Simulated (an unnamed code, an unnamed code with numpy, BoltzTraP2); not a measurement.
# Strain and the band edges of LiTlCl2 (invented, alpha-NaFeO2 type), part 2 of 2

Wanted: volume and shear deformation potentials of LiTlCl2 (invented, alpha-NaFeO2 type), with elastic constants from the same runs. The cell was relaxed beforehand at this level; its volume lies 9.8 % under that of the starting entry.

unnamed code; DFT PBEsol, scalar-relativistic, plane waves, PAW.

So far. Step 5 (Strained cell: uniform, -0.5 %): The pressure is 0.44 GPa.

**9. Strained cell: along z, -0.5 %**

The opposite sign, so that central differences cancel the even orders.

The cell differs from the one that the last finished run ended in (a 7.466 → 7.398 Å, b 7.466 → 7.398 Å, c 7.466 → 7.398 Å, α 30.0 → 30.3°, β 30.0 → 30.3°, γ 30.0 → 30.3°).

Contents of input.yaml:

```yaml
crystal:
  lattice:
    - [1.9318301906, 1.1153426806, 7.0538521393]
    - [-1.9318301906, 1.1153426806, 7.0538521393]
    - [0.0, -2.2306853611, 7.0538521393]
  atoms:
    - { symbol: Li, position: [1.0, 0.0, 0.0] }
    - { symbol: Tl, position: [0.5, 0.5, 0.5] }
    - { symbol: Cl, position: [0.2691235704, 0.2691235704, 0.2691235704] }
    - { symbol: Cl, position: [0.7308764296, 0.7308764296, 0.7308764296] }
kpoints:
  mp_grid: { grid: [6, 6, 6] }
hamiltonian:
  xc: pbesol
scf:
  occupations: { method: gaussian, width: 0.01 }
  n_extra_bands: 7
output:
  forces: true
  stress: true
  eigenvalues: true
  eigenstates:
    kpoints: [[0.0, 0.5, 0.5], [0.5, 0.0, 0.5], [0.5, 0.5, 0.0], [0.5, 0.5, 0.5]]
  write_potential: true
  volumetric_format: npy
relax:
  adjacent_minimum: "off"
  f_tol: 0.002
  max_steps: 30
```

Started as:

```sh
> dft run input.yaml --threads 2 --pin off --max-ram 5120MiB --backend cpu --events-out ev --progress --plain --runs-dir out
```

Numbers of over 12 decimals in the logs are rounded to 6 here.

Log:

```text
[...]
Crystal: 4 atoms, lattice volume = 91.192 Å³
Basis set: ecut = 420 eV, 1793 PW (Γ), FFT grids on a1−a2, a2, −a2+a3, exchange–correlation on 54×100×54 points (8 copies of the dense FFT grid, shifted against one another)
Bands: 22, of which v1, the nominal top of the filled ones, is band 15 counted from 1 (14 counted from 0)
Symmetry: 12 space group operations
[...]
--- Relaxed structure (3 steps of the walk, 3 accepted, 0 SCFs on fresh bases) ---
  F+E_penalty+E_count = -13625.61138547 eV   max|allowed force component| = 8.740e-6 eV/Å
  atoms:
    - { symbol: Li, position: [1.0, 0.0, 5.551115123125783e-17] }
    - { symbol: Tl, position: [0.5, 0.5, 0.500000] }
    - { symbol: Cl, position: [0.269237, 0.269237, 0.269237] }
    - { symbol: Cl, position: [0.730763, 0.730763, 0.730763] }
[key lines of the parts left out:]
SCF converged after 4 iterations
Free energy (F): -13625.611385 eV
Fermi energy:    5.279251 eV
P = ⅓ Tr σ = 0.1828 GPa (1.828 kbar)
```

Elapsed: 5.9 s, on 2 threads of Intel Xeon Platinum 8375C at 2.90GHz (Ice Lake), shared host; peak memory 0.45 GiB; 11 s of CPU time.

From the run's Fermi level; bands 1 to 15 are filled. Levels at the listed points:

```
 k1   k2   k3  band 13 (eV)  band 14 (eV)  band 15 (eV)  band 16 (eV)  band 17 (eV)  band 18 (eV)
  0  0.5  0.5         -2.74        -2.463        -2.458         1.015         4.383         4.748
0.5    0  0.5         -2.74        -2.463        -2.458         1.015         4.383         4.748
0.5  0.5    0         -2.74        -2.463        -2.458         1.015         4.383         4.748
0.5  0.5  0.5        -2.308        -2.308        -1.015         2.541         5.037         6.531
```

**10. Deformation potentials**

Levels of different cells share no zero. Differences between bands need none; single edges are taken against a deep semicore band.

This step: DFT PBEsol, scalar-relativistic, plane waves, PAW (unnamed code with numpy post-processing).

This step gave:

* modulus for uniform scaling (Voigt): 28.2 GPa
* conduction volume potential: 3.583 eV, from the deepest semicore band
* valence volume potential: 0.371 eV, from the deepest semicore band
* longitudinal constants: 32.6, 32.6, 63.2 GPa, along x, y and z of the run's Cartesian frame, ions relaxed
* effective acoustic potentials: 5.49, 3.19 eV, electrons and holes, as the scattering model takes them: the volume part, with a shear part where a uniaxial potential or b and d were obtained; below cubic symmetry the r.m.s. over the strain directions that were run, each counted once
* bulk modulus: 25 GPa
* volume deformation potential of the gap: 3.213 eV, dE_gap/dlnV
* pressure coefficient of the gap: -170 meV/GPa

Central differences at +-0.005; hydro per unit volume strain; mean over a degenerate set; potential at the nuclei: smooth potential under a Gaussian of 0.2 Å, mean over atoms; neither reference gives absolute potentials. Deformation, by row:

```
strain        band  point  kx (Å⁻¹)  ky (Å⁻¹)  kz (Å⁻¹)  dE/d(strain), from the electrostatic potential at the nuclei (eV)  the same from the deepest semicore band (eV)  lowest branch less the mean (eV)  highest branch less the mean (eV)
 hydro  conduction      F     0.813     0.469    -0.295                                                                  -                                         3.583                                 -                                  -
 hydro     valence      T         0         0    -0.443                                                                  -                                         0.371                                 -                                  -
    xx  conduction      F     0.813     0.469    -0.295                                                                  -                                         7.622                                 -                                  -
    xx  conduction      F         0    -0.939    -0.295                                                                  -                                         6.013                                 -                                  -
    xx     valence      T         0         0    -0.443                                                                  -                                         2.515                                 -                                  -
    zz  conduction      F     0.813     0.469    -0.295                                                                  -                                        -3.079                                 -                                  -
    zz     valence      T         0         0    -0.443                                                                  -                                        -3.747                                 -                                  -
```

One per cent more volume, by uniform scaling, moves the gap of 2.03 eV by +32 meV.

**11. Results**

| Property | Result |
| --- | --- |
| modulus for uniform scaling (Voigt) | 28.2 GPa |
| conduction volume potential | 3.583 eV, from the deepest semicore band |
| valence volume potential | 0.371 eV, from the deepest semicore band |
| longitudinal constants | 32.6, 32.6, 63.2 GPa, along x, y and z of the run's Cartesian frame, ions relaxed |
| effective acoustic potentials | 5.49, 3.19 eV, electrons and holes, as the scattering model takes them: the volume part, with a shear part where a uniaxial potential or b and d were obtained; below cubic symmetry the r.m.s. over the strain directions that were run, each counted once |
| bulk modulus | 25 GPa |
| volume deformation potential of the gap | 3.213 eV, dE_gap/dlnV |
| pressure coefficient of the gap | -170 meV/GPa |

In words: The gap changes by 3.21 eV per unit of uniform volume strain, and by -170 meV per GPa of hydrostatic pressure. Uniform shrinking of the cell narrows the gap. Pressure strains the axes unevenly, so the pressure coefficient follows from the strain along each axis and is not the volume potential over the bulk modulus. Differences between bands need no reference. Shifts of a single edge depend on the reference, and the one used here is not absolute. Spin–orbit coupling is left out, which can shift and split bands of the heavier elements. The structure was built on a prototype and is not known to exist; its stability against other structures was not tested. Below cubic symmetry pressure strains the axes unequally, so the pressure coefficient is built from the potentials along the axes and differs from −a/B.

[Launcher and loader lines and one remark on files are left out of these logs.]

[Logs are printed without paths, hosts, clocks, repeated set-up lines and the standing remarks that a program may print on its own settings, such as how far it seeks lower states.]

[Hosts, paths, dates, database ids (printed as entryN), source tags and the programs' standing remarks are cut or masked in the printed files.]
